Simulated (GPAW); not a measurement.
# Cr(100): dipole along the normal against field, fitted and tested on a withheld row

System: Cr(100), 8 Cr in the cell. Cell as run: a = 2.880, b = 2.880, c = 26.080 Å, angles 90.0, 90.0, 90.0°, 8 atoms. From the study “A 8-layer slab of Cr(100) in an electric field”.

Method: GPAW, PAW setups; slab in vacuum, relaxation; induced dipole against applied field (GPAW 26.7.0). Settings shared by all rows: cutoff 400 eV. One magnetic start was tried; another order may lie lower. The in-plane lattice was kept as typed, which isn't the functional's own and leaves some strain; spin-orbit coupling and temperature are left out.

Results; the value marked ? is withheld:

| field (V/Å) | dipole along the normal (e·Å) |
| --- | --- |
| -0.2 | -0.1277 |
| -0.1 | -0.0642 |
| -0.05 | -0.0324 |
| 0 | 0.0004 |
| 0.05 | 0.0310 |
| 0.1 | 0.0627 |
| 0.2 | ? |
| 0.3 | 0.1898 |

**Question.** Fit the rows given and predict the dipole along the normal at field = 0.2 V/Å.

**Law.** In a weak field the induced dipole is proportional to the field, so the points should lie on a straight line whose intercept is the permanent dipole. In symbols, p = c0 + c1 F, with dipole along the normal in e·Å.

**Fit.** Least squares on 7 rows: the means are 0.0142857 for F and 0.00851429 for the value; the sums about the means are Sxx = 0.153571 and Sxy = 0.0974886. So c1 = Sxy/Sxx = 0.634809 and c0 = 0.00851429 − c1 × 0.0142857 = -5.5442e-4.

| field (V/Å) | computed | fit | computed − fit |
| --- | --- | --- | --- |
| -0.2 | -0.1277 | -0.12752 | -0.00018 |
| -0.1 | -0.0642 | -0.06404 | -0.00016 |
| -0.05 | -0.0324 | -0.03229 | -0.00011 |
| 0 | 0.0004 | -0.00055 | 0.00095 |
| 0.05 | 0.0310 | 0.03119 | -0.00019 |
| 0.1 | 0.0627 | 0.06293 | -0.00023 |
| 0.3 | 0.1898 | 0.18989 | -0.00009 |

The slope, 0.635 e Å²/V, is the response of the cell; times 14.40 eV Å it is a polarisability volume α of 9.14 Å³. Over the cell's area of 8.294 Å², 4πα/A = 13.8 Å, which in a slab model is d (1 − 1/ε).

**Prediction.** At field = 0.2 V/Å the law predicts 0.12641 e·Å. The computed value is 0.1262 e·Å, 0.00021 below the prediction (0.2 % of it). The row lies between fitted rows, so this is an interpolation. The miss is smaller than the rms residual of the fit, 0.00039.

Wall times in the study that this comes from, which may hold more runs than are used here (GPAW, whole script, PBE, spin-polarised, Cr, 8 atoms, k-mesh 11×11, cutoff 400 eV): 8 runs, 31 min to 1.5 h each, on 1 thread of Arm Neoverse N1, shared host.

[Hosts, paths, dates, database ids (printed as entryN), source tags and the programs' standing remarks are cut or masked in the printed files.]
